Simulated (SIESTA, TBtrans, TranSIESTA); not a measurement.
# Ag chain with one bond drawn out by 0.3 Å: electron transport, first of a series, part 3 of 5

Aim: the trend of the conductance over a series that starts from Ag chain with one bond drawn out by 0.3 Å. The current runs along the third cell vector; the first and last atoms are layers of the leads.

SIESTA 5.4.2, TranSIESTA 5.4.2 and TBtrans 5.4.2; PBEsol, numerical atomic orbitals (DZP), PseudoDojo norm-conserving files converted to PSML; Green functions with half-infinite leads (the session's first sound run).

So far, transmission at the Fermi level: step 4 (T(E) at 0 V, case stretch 0.3 Å) 0.978. Also open channels of the lead: step 4 1.000.

## 6. Transmission and current under bias, case stretch 0.3 Å

This step: PBEsol, numerical atomic orbitals (DZP), PseudoDojo norm-conserving files converted to PSML; open system by non-equilibrium Green functions (TBtrans 5.4.2).

The transmission is formed anew from the Hamiltonian under bias, and the current is its integral weighted by the difference of the leads' Fermi functions.

Input file TBT.fdf:

```
TS.Voltage 0.5 eV
%block TBT.k
  1 0 0 0.0
  0 1 0 0.0
  0 0 1 0.0
%endblock TBT.k
%block TBT.Contour.line
  from -2.0125 eV to 2.0125 eV
  delta 0.025 eV
  method mid-rule
%endblock TBT.Contour.line
TBT.T.Bulk true
TBT.DOS.Gf true
TBT.T.Eig 3
TBT.Elecs.Eta 0.0001 eV
TBT.DOS.A true
TBT.Current.Orb true
%include DEV.fdf
```

On the command line:

```bash
OMP_NUM_THREADS=1 mpirun -n 4 tbtrans TBT.fdf > s0.tbt0.5.out
```

Output:

```text
[set-up: chosen lines alone; mixer, timer, moment and ruler lines and repeats of a warning are left out throughout]
                           *  WELCOME TO TBtrans  *
reinit: Reading from file TBT.fdf
reinit: System Label: DEV
tbt: Number of transport k-points = 1
tbt: Electronic temperature (reference)             =  300.0000 K
tbt: Voltage                                        =    0.5000 Volts
tbt:           >> Electrodes <<
tbt: >> Left
tbt:   Chemical shift                               =    0.250000 eV
tbt:   Electronic temperature                       =  300.000000 K
tbt:   Electrode self-energy imaginary Eta          =  0.1000E-03 eV
tbt: >> Right
tbt:   Chemical shift                               =   -0.250000 eV
tbt:   Electronic temperature                       =  300.000000 K
tbt:   Electrode self-energy imaginary Eta          =  0.1000E-03 eV
ts:              >> TBtrans contour <<
 Left principal cell is perfect!
 Right principal cell is perfect!
Region (4): [A]-device
  [ 4 -- 7 ]
  [ 1 -- 3 ]
  [ 4 -- 5 ]
  [ 8 -- 10 ]
  [ 6 -- 7 ]
Region (3): [TRI] device region
tbt: [memory] sum of electrode and sparse: 625.344 kB
tbt: Estimated file size of DEV.TBT.nc: 2.626 MB
[...]
Currents (ensure entire Fermi function window):
Left -> Right, V [V] / I [A]: 0.500000     V / 0.188407E-04 A
Left -> Right, V [V] / P [W]: 0.500000     V / -.468662E-05 W
```

Wall time 1.6 s (4 MPI ranks of Arm Neoverse V1, shared host); peak memory 0.19 GiB.

This step gave:

```
transmission at the Fermi level : 0.9740
current                         : 3.77e-5 A, both spins
```

One spin; bias 0.5 V; set to 0 where a lead has no channel. The transmission by energy, zero at the mean Fermi level:

energy (eV), transmission and a bar:
```
   -2.000       2.09 ##############################
   -1.900       2.05 ##############################
   -1.800       0.76 ###########
   -1.700       0.80 ############
   -1.600       0.00 
   -1.500       0.00 
   -1.400       0.00 
   -1.300       0.00 
   -1.200       0.00 
   -1.100       0.00 
   -1.000       0.00 
   -0.900       0.00 
   -0.800       0.68 ##########
   -0.700       0.84 ############
   -0.600       0.90 #############
   -0.500       0.93 #############
   -0.400       0.94 ##############
   -0.300       0.95 ##############
   -0.200       0.96 ##############
   -0.100       0.97 ##############
    0.000       0.97 ##############
    0.100       0.98 ##############
    0.200       0.98 ##############
    0.300       0.98 ##############
    0.400       0.99 ##############
    0.500       0.99 ##############
    0.600       0.99 ##############
    0.700       0.99 ##############
    0.800       0.99 ##############
    0.900       0.99 ##############
    1.000       0.99 ##############
    1.100       0.99 ##############
    1.200       0.99 ##############
    1.300       0.99 ##############
    1.400       0.99 ##############
    1.500       0.99 ##############
    1.600       0.99 ##############
    1.700       0.99 ##############
    1.800       0.99 ##############
    1.900       0.99 ##############
    2.000       0.99 ##############
```

The current is 37.7 μA for both spins, so I/V is 0.973 G0. TBtrans prints one spin, half of that. By hand: Landauer's sum over the window from -0.25 to 0.25 eV: T at five even points is 0.957, 0.966, 0.974, 0.980, 0.984, Simpson's rule gives a mean of 0.973, and I ≈ 77.48 µS × 0.973 × 0.5 V = 37.7 μA, with sharp Fermi edges.

## 7. Self-consistent junction, 0 V, case stretch 0.7 Å

This step: PBEsol, numerical atomic orbitals (DZP), PseudoDojo norm-conserving files converted to PSML; open system by non-equilibrium Green functions (TranSIESTA 5.4.2).

Changed here: stretch 0.7 Å.

Input file DEV.fdf:

```
SystemLabel DEV
NumberOfAtoms 10
NumberOfSpecies 1
%block ChemicalSpeciesLabel
  1 47 Ag
%endblock ChemicalSpeciesLabel
LatticeConstant 1.0 Ang
%block LatticeVectors
  9.000000 0.000000 0.000000
  0.000000 9.000000 0.000000
  0.000000 0.000000 27.300000
%endblock LatticeVectors
AtomicCoordinatesFormat Ang
%block AtomicCoordinatesAndAtomicSpecies
  4.500000 4.500000 1.330000 1
  4.500000 4.500000 3.990000 1
  4.500000 4.500000 6.650000 1
  4.500000 4.500000 9.310000 1
  4.500000 4.500000 11.970000 1
  4.500000 4.500000 15.330000 1
  4.500000 4.500000 17.990000 1
  4.500000 4.500000 20.650000 1
  4.500000 4.500000 23.310000 1
  4.500000 4.500000 25.970000 1
%endblock AtomicCoordinatesAndAtomicSpecies
XC.Functional GGA
XC.Authors PBEsol
PAO.BasisSize DZP
PAO.EnergyShift 0.01 Ry
PAO.SplitNorm 0.15
Mesh.Cutoff 300 Ry
ElectronicTemperature 300 K
Spin non-polarized
MaxSCFIterations 200
SCF.MustConverge true
SCF.DM.Tolerance 0.002
SCF.H.Tolerance 0.03 eV
TS.SCF.DM.Tolerance 0.0001
TS.SCF.H.Tolerance 2.205e-04 Ry
SCF.Mixer.Method Pulay
SCF.Mixer.Weight 0.1
SCF.Mixer.History 10
WriteMullikenPop 1
%block kgrid.MonkhorstPack
  1 0 0 0.0
  0 1 0 0.0
  0 0 6 0.0
%endblock kgrid.MonkhorstPack
%block TS.Elecs
  Left
  Right
%endblock TS.Elecs
%block TS.Elec.Left
  HS ELEC.TSHS
  DM-init bulk
  chemical-potential Left
  semi-inf-direction -A3
  electrode-position 1
  bulk true
  Eta 0.0001 eV
  Out-of-core true
  tbt.Out-of-core false
%endblock TS.Elec.Left
%block TS.Elec.Right
  HS ELEC.TSHS
  DM-init bulk
  chemical-potential Right
  semi-inf-direction +A3
  electrode-position end -1
  bulk true
  Eta 0.0001 eV
  Out-of-core true
  tbt.Out-of-core false
%endblock TS.Elec.Right
%block TS.ChemPots
  Left
  Right
%endblock TS.ChemPots
%block TS.ChemPot.Left
  mu V/2
  contour.eq
    begin
      C-Left
      T-Left
    end
%endblock TS.ChemPot.Left
%block TS.Contour.C-Left
  part circle
  from -110.0 eV + V/2 to -10 kT + V/2
  points 40
  method g-legendre
%endblock TS.Contour.C-Left
%block TS.Contour.T-Left
  part tail
  from prev to inf
  points 10
  method g-fermi
%endblock TS.Contour.T-Left
%block TS.ChemPot.Right
  mu -V/2
  contour.eq
    begin
      C-Right
      T-Right
    end
%endblock TS.ChemPot.Right
%block TS.Contour.C-Right
  part circle
  from -110.0 eV - V/2 to -10 kT - V/2
  points 40
  method g-legendre
%endblock TS.Contour.C-Right
%block TS.Contour.T-Right
  part tail
  from prev to inf
  points 10
  method g-fermi
%endblock TS.Contour.T-Right
TS.Elecs.Neglect.Principal true
TS.Contours.Eq.Pole 2.5 eV
%block TS.Contours.nEq
  neq
%endblock TS.Contours.nEq
%block TS.Contour.nEq.neq
  part line
  from -|V|/2 - 5 kT to |V|/2 + 5 kT
  delta 0.02 eV
  method mid-rule
%endblock TS.Contour.nEq.neq
SaveElectrostaticPotential true
DM.UseSaveDM true
SolutionMethod transiesta
TS.Voltage 0 eV
TS.SCF.dQ.Converge false
TS.Contours.nEq.Eta 0.005 eV
```

On the command line:

```bash
OMP_NUM_THREADS=1 mpirun -n 4 siesta DEV.fdf > s1.scf0.out
```

Output:

```text
[...]
initatomlists: Number of atoms, orbitals, and projectors:     10   190   180
siesta: k-grid: Number of k-points = 4
ts: Voltage                                         =    0.0000 Volts
Attempting to read DM, EDM from TSDE file... Failed...
Attempting to read DM from file... Failed...
InitMesh: MESH = 96 x 96 x 288 = 2654208
[...]
iscf     Eharris(eV)        E_KS(eV)     FreeEng(eV)     dDmax    Ef(eV) dHmax(eV)
[...]
ts-scf:    7   -50463.873210   -50463.867769   -50463.867769  0.001044 -4.319669  0.016200
[...]
ts-q:    75.654    56.639     0.344    56.639     0.344 -0.184E-01
ts-scf:   10   -50463.861626   -50463.861686   -50463.861686  0.000004 -4.319669  0.000086
[...]
SCF Convergence by DM+H criterion
max |DM_out - DM_in|         :     0.0000042980
max |H_out - H_in|      (eV) :     0.0000859479
     Q(TS) - Q(dev)          :    -0.0184036153
SCF cycle converged after 10 iterations
Total charge                  [Q]  :    189.98160
Excess charge                [dQ]  : -1.84036E-02
siesta:         Total =  -42110.144071
siesta:         Fermi =      -4.319669
dhscf: Vacuum level (max, mean) =    0.049235    0.000624 eV
Job completed
```

Elapsed: 17 s, on 4 MPI ranks; peak memory 0.95 GiB.

This step gave:

```yaml
excess_charge_of_the_open_region: -0.0184 e
```

The open region is not held to a fixed charge; it ends 0.018 electron under neutrality, which is small.

## 8. Transmission at zero bias, case stretch 0.7 Å

This step: PBEsol, numerical atomic orbitals (DZP), PseudoDojo norm-conserving files converted to PSML; open system by non-equilibrium Green functions (TBtrans 5.4.2).

TBT.fdf, as its differences from that of step 6:

```diff
@@ -1,2 +1,2 @@
-TS.Voltage 0.5 eV
+TS.Voltage 0 eV
 %block TBT.k
```

On the command line:

```bash
OMP_NUM_THREADS=1 mpirun -n 4 tbtrans TBT.fdf > s1.tbt0.out
```

Output:

```text
[set-up: chosen lines alone; mixer, timer, moment and ruler lines and repeats of a warning are left out throughout]
                           *  WELCOME TO TBtrans  *
reinit: Reading from file TBT.fdf
reinit: System Label: DEV
tbt: Number of transport k-points = 1
tbt: Electronic temperature (reference)             =  300.0000 K
tbt: No applied bias
tbt:           >> Electrodes <<
tbt: >> Left
tbt:   Chemical shift                               =    0.000000 eV
tbt:   Electronic temperature                       =  300.000000 K
[...]
tbt:   Chemical shift                               =    0.000000 eV
tbt:   Electronic temperature                       =  300.000000 K
tbt:   Electrode self-energy imaginary Eta          =  0.1000E-03 eV
ts:              >> TBtrans contour <<
 Left principal cell is perfect!
 Right principal cell is perfect!
Region (4): [A]-device
  [ 4 -- 7 ]
  [ 1 -- 3 ]
  [ 4 -- 5 ]
  [ 8 -- 10 ]
  [ 6 -- 7 ]
Region (3): [TRI] device region
tbt: [memory] sum of electrode and sparse: 608.688 kB
tbt: Estimated file size of DEV.TBT.nc: 2.423 MB
[...]
Currents (ensure entire Fermi function window):
Left -> Right, V [V] / I [A]:  0.00000     V /  0.00000     A
Left -> Right, V [V] / P [W]:  0.00000     V /  0.00000     W
```

Elapsed: 1.5 s, on 4 MPI ranks; peak memory 0.19 GiB.

The conductance is 0.864 G0, 12 % under that of the case stretch 0.3 Å. At the Fermi level one eigenchannel carries it, with T = 0.86. By hand: Mott's formula S = −(π²k²T/3e) d ln T/dE has the factor 7.33 µV/K × eV at 300 K; T(−0.05 eV) = 0.8593 and T(+0.05 eV) = 0.8678 give a slope of 0.0982 per eV and S ≈ -0.720 µV/K, against -0.729 from the full integral.

## 9. The open system under bias, case stretch 0.7 Å, bias 0.5 V

This step: PBEsol, numerical atomic orbitals (DZP), PseudoDojo norm-conserving files converted to PSML; open system by non-equilibrium Green functions (TranSIESTA 5.4.2).

At this level the bias starts from its own zero-bias density: 0.5 V.

DEV.fdf, as its differences from that of step 7:

```diff
@@ -33,3 +33,3 @@
 Spin non-polarized
-MaxSCFIterations 200
+MaxSCFIterations 120
 SCF.MustConverge true
@@ -38,6 +38,6 @@
 TS.SCF.DM.Tolerance 0.0001
-TS.SCF.H.Tolerance 2.205e-04 Ry
+TS.SCF.H.Tolerance 3.675e-04 Ry
 SCF.Mixer.Method Pulay
 SCF.Mixer.Weight 0.1
-SCF.Mixer.History 10
+SCF.Mixer.History 4
 WriteMullikenPop 1
@@ -132,3 +132,3 @@
 SolutionMethod transiesta
-TS.Voltage 0 eV
+TS.Voltage 0.5 eV
 TS.SCF.dQ.Converge false
```

On the command line:

```bash
OMP_NUM_THREADS=1 mpirun -n 4 siesta DEV.fdf > s1.scf0.5.out
```

Output:

```text
[...]
initatomlists: Number of atoms, orbitals, and projectors:     10   190   180
siesta: k-grid: Number of k-points = 4
ts: Voltage                                         =    0.5000 Volts
Attempting to read DM, EDM from TSDE file... Succeeded...
InitMesh: MESH = 96 x 96 x 288 = 2654208
[...]
iscf     Eharris(eV)        E_KS(eV)     FreeEng(eV)     dDmax    Ef(eV) dHmax(eV)
[...]
ts-scf:    7   -50463.798449   -50463.797351   -50463.797351  0.001399 -4.319669  0.001554
ts-q:    75.654    56.639     0.344    56.639     0.339 -0.229E-01
[...]
ts-q:    75.654    56.639     0.344    56.639     0.339 -0.229E-01
ts-scf:   10   -50463.795739   -50463.796014   -50463.796014  0.000027 -4.319669  0.000492
[...]
SCF Convergence by DM+H criterion
max |DM_out - DM_in|         :     0.0000273545
max |H_out - H_in|      (eV) :     0.0004921573
     Q(TS) - Q(dev)          :    -0.0229446615
SCF cycle converged after 10 iterations
Total charge                  [Q]  :    189.97706
Excess charge                [dQ]  : -2.29447E-02
siesta:         Total =  -42110.078399
siesta:         Fermi =      -4.319669
dhscf: Vacuum level (max, mean) =    0.299232   -0.007159 eV
Job completed
```

Elapsed: 10 s, on 4 MPI ranks; peak memory 0.96 GiB.

The open region is not held to a fixed charge; it ends 0.023 electron under neutrality, which is small. Over a third of the bias falls in the electrode layers or within 2 Å of them; a longer scattering region was not tried.

## 10. Transmission and current under bias, case stretch 0.7 Å, bias 0.5 V

This step: PBEsol, numerical atomic orbitals (DZP), PseudoDojo norm-conserving files converted to PSML; open system by non-equilibrium Green functions (TBtrans 5.4.2).

TBT.fdf, as its differences from that of step 8:

```diff
@@ -1,2 +1,2 @@
-TS.Voltage 0 eV
+TS.Voltage 0.5 eV
 %block TBT.k
```

On the command line:

```bash
OMP_NUM_THREADS=1 mpirun -n 4 tbtrans TBT.fdf > s1.tbt0.5.out
```

Output:

```text
[set-up: chosen lines alone; mixer, timer, moment and ruler lines and repeats of a warning are left out throughout]
                           *  WELCOME TO TBtrans  *
reinit: Reading from file TBT.fdf
reinit: System Label: DEV
tbt: Number of transport k-points = 1
tbt: Electronic temperature (reference)             =  300.0000 K
tbt: Voltage                                        =    0.5000 Volts
tbt:           >> Electrodes <<
tbt: >> Left
tbt:   Chemical shift                               =    0.250000 eV
tbt:   Electronic temperature                       =  300.000000 K
[...]
tbt:   Chemical shift                               =   -0.250000 eV
tbt:   Electronic temperature                       =  300.000000 K
tbt:   Electrode self-energy imaginary Eta          =  0.1000E-03 eV
ts:              >> TBtrans contour <<
 Left principal cell is perfect!
 Right principal cell is perfect!
Region (4): [A]-device
  [ 4 -- 7 ]
  [ 1 -- 3 ]
  [ 4 -- 5 ]
  [ 8 -- 10 ]
  [ 6 -- 7 ]
Region (3): [TRI] device region
tbt: [memory] sum of electrode and sparse: 608.688 kB
tbt: Estimated file size of DEV.TBT.nc: 2.423 MB
[...]
Currents (ensure entire Fermi function window):
Left -> Right, V [V] / I [A]: 0.500000     V / 0.165016E-04 A
Left -> Right, V [V] / P [W]: 0.500000     V / -.405706E-05 W
```

Wall time 1.6 s (4 MPI ranks); peak memory 0.19 GiB.

The current is 33.0 μA for both spins, so I/V is 0.852 G0. TBtrans prints one spin, half of that. By hand: Landauer's sum over the window from -0.25 to 0.25 eV: T at five even points is 0.807, 0.834, 0.856, 0.872, 0.884, Simpson's rule gives a mean of 0.852, and I ≈ 77.48 µS × 0.852 × 0.5 V = 33.0 μA, with sharp Fermi edges.

## 11. Transmission at zero bias, case stretch 1.2 Å

Changed here: stretch 1.2 Å. The self-consistent run for this step, of the same form as before, is left out; it ended after 22 cycles with 0.031 electron out of balance.

TBT.fdf, as its differences from that of step 10:

```diff
@@ -1,2 +1,2 @@
-TS.Voltage 0.5 eV
+TS.Voltage 0 eV
 %block TBT.k
```

On the command line:

```bash
OMP_NUM_THREADS=1 mpirun -n 4 tbtrans TBT.fdf > s2.tbt0.out
```

Output:

```text
[set-up: chosen lines alone; mixer, timer, moment and ruler lines and repeats of a warning are left out throughout]
                           *  WELCOME TO TBtrans  *
reinit: Reading from file TBT.fdf
reinit: System Label: DEV
tbt: Number of transport k-points = 1
tbt: Electronic temperature (reference)             =  300.0000 K
tbt: No applied bias
tbt:           >> Electrodes <<
tbt: >> Left
tbt:   Chemical shift                               =    0.000000 eV
tbt:   Electronic temperature                       =  300.000000 K
[...]
tbt:   Chemical shift                               =    0.000000 eV
tbt:   Electronic temperature                       =  300.000000 K
tbt:   Electrode self-energy imaginary Eta          =  0.1000E-03 eV
ts:              >> TBtrans contour <<
 Left principal cell is perfect!
 Right principal cell is perfect!
Region (4): [A]-device
  [ 4 -- 7 ]
  [ 1 -- 3 ]
  [ 4 -- 5 ]
  [ 8 -- 10 ]
  [ 6 -- 7 ]
Region (3): [TRI] device region
tbt: [memory] sum of electrode and sparse: 597.516 kB
tbt: Estimated file size of DEV.TBT.nc: 2.287 MB
[...]
Currents (ensure entire Fermi function window):
Left -> Right, V [V] / I [A]:  0.00000     V /  0.00000     A
Left -> Right, V [V] / P [W]:  0.00000     V /  0.00000     W
```

It took 1.5 s on 4 MPI ranks; peak memory 0.2 GiB.

The conductance is 0.597 G0, 0.61 times that of the case stretch 0.3 Å. At the Fermi level one eigenchannel carries it, with T = 0.60.

## 12. Self-consistent junction under bias, case stretch 1.2 Å, bias 0.5 V

This step: PBEsol, numerical atomic orbitals (DZP), PseudoDojo norm-conserving files converted to PSML; open system by non-equilibrium Green functions (TranSIESTA 5.4.2).

At this level the bias starts from its own zero-bias density: 0.5 V.

DEV.fdf, as its differences from that of step 9:

```diff
@@ -10,3 +10,3 @@
   0.000000 9.000000 0.000000
-  0.000000 0.000000 27.300000
+  0.000000 0.000000 27.800000
 %endblock LatticeVectors
@@ -19,7 +19,7 @@
   4.500000 4.500000 11.970000 1
-  4.500000 4.500000 15.330000 1
-  4.500000 4.500000 17.990000 1
-  4.500000 4.500000 20.650000 1
-  4.500000 4.500000 23.310000 1
-  4.500000 4.500000 25.970000 1
+  4.500000 4.500000 15.830000 1
+  4.500000 4.500000 18.490000 1
+  4.500000 4.500000 21.150000 1
+  4.500000 4.500000 23.810000 1
+  4.500000 4.500000 26.470000 1
 %endblock AtomicCoordinatesAndAtomicSpecies
```

On the command line:

```bash
OMP_NUM_THREADS=1 mpirun -n 4 siesta DEV.fdf > s2.scf0.5.out
```

Output:

```text
[...]
initatomlists: Number of atoms, orbitals, and projectors:     10   190   180
siesta: k-grid: Number of k-points = 4
ts: Voltage                                         =    0.5000 Volts
Attempting to read DM, EDM from TSDE file... Succeeded...
InitMesh: MESH = 96 x 96 x 300 = 2764800
[...]
iscf     Eharris(eV)        E_KS(eV)     FreeEng(eV)     dDmax    Ef(eV) dHmax(eV)
[...]
ts-scf:    8   -50463.488494   -50463.489009   -50463.489009  0.000403 -4.321392  0.002765
ts-q:    75.663    56.639     0.336    56.639     0.328 -0.340E-01
[...]
ts-q:    75.663    56.639     0.336    56.639     0.328 -0.340E-01
ts-scf:   11   -50463.488269   -50463.488225   -50463.488225  0.000089 -4.321392  0.000289
[...]
SCF Convergence by DM+H criterion
max |DM_out - DM_in|         :     0.0000891727
max |H_out - H_in|      (eV) :     0.0002887978
     Q(TS) - Q(dev)          :    -0.0339998298
SCF cycle converged after 11 iterations
Total charge                  [Q]  :    189.96600
Excess charge                [dQ]  : -3.39998E-02
siesta:         Total =  -42109.770610
siesta:         Fermi =      -4.321392
dhscf: Vacuum level (max, mean) =    0.299229   -0.045597 eV
Job completed
```

It took 11 s on 4 MPI ranks; peak memory 0.97 GiB.

The open region is not held to a fixed charge; it ends 0.034 electron under neutrality, which can shift levels. Over a third of the bias falls in the electrode layers or within 2 Å of them; a longer scattering region was not tried.

(Continued in part 4 of 5.)

[Logs are printed without paths, hosts, clocks, repeated set-up lines and the standing remarks that a program may print on its own settings, such as how far it seeks lower states.]

[Hosts, paths, dates, database ids (printed as entryN), source tags and the programs' standing remarks are cut or masked in the printed files.]

[The hand estimate by Mott's formula is printed only where it lies within 25 % of the full integral.]
